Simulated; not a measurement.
Computed results, one entry a study.

```
1T-CdBrI bilayer (like faces together) in a perpendicular field
1.0
     4.04795    0.00000    0.00000
    -2.02397    3.50563    0.00000
     0.00000    0.00000   27.37233
I Cd Br
2 2 2
Direct
  0.66667 0.33333 0.32880
  0.00000 0.00000 0.67120
  0.00000 0.00000 0.39213
  0.33333 0.66667 0.60787
  0.33333 0.66667 0.44638
  0.66667 0.33333 0.55360
# method: plane-wave DFT, LDA, built-in PAW (and 7 further levels or steps)
# program: unnamed code
# settings of one run: cutoff 420 eV, 12×12×1 k-mesh, smearing width 0.02585 eV, 2 layers, stack 1T-CdBrI bilayer (like faces together), PAW set soft 2
# cost: 17 runs, 12 min in all on 4 threads of Intel Xeon Platinum 8175M at 2.50GHz (Skylake/Cascade Lake), shared host (the runs of this entry)
# notes: The program’s warnings: xc potential rough in thin density. Across the functionals the thickness runs from 9.66 to 10.00 Å; those runs use a coarser k-mesh, so they are to be compared with each other. Semilocal functionals give gaps that are too small, and excitons are not included. Spin-orbit coupling is left out, which matters for the bands of elements this heavy.
# gap without field: 2.26 eV
# ionisation energy, upper face: 6.24 eV
# electron affinity, upper face: 3.98 eV
# equivalent conductor thickness, atoms held: 10.00 Å
# equivalent conductor thickness, LDA: 10.00 Å
# equivalent conductor thickness, PBE: 9.92 Å
# equivalent conductor thickness, r2SCAN: 9.70 Å
# equivalent conductor thickness, HSE06: 9.66 Å
```

[Logs are printed without paths, hosts, clocks, repeated set-up lines and the standing remarks that a program may print on its own settings, such as how far it seeks lower states.]

[Hosts, paths, dates, database ids (printed as entryN), source tags and the programs' standing remarks are cut or masked in the printed files.]

[Maps of the electrostatic potential energy from the program leave out the sawtooth potential of an applied field or a dipole correction, so their vacuum need not be flat; planar profiles and work functions include it.]
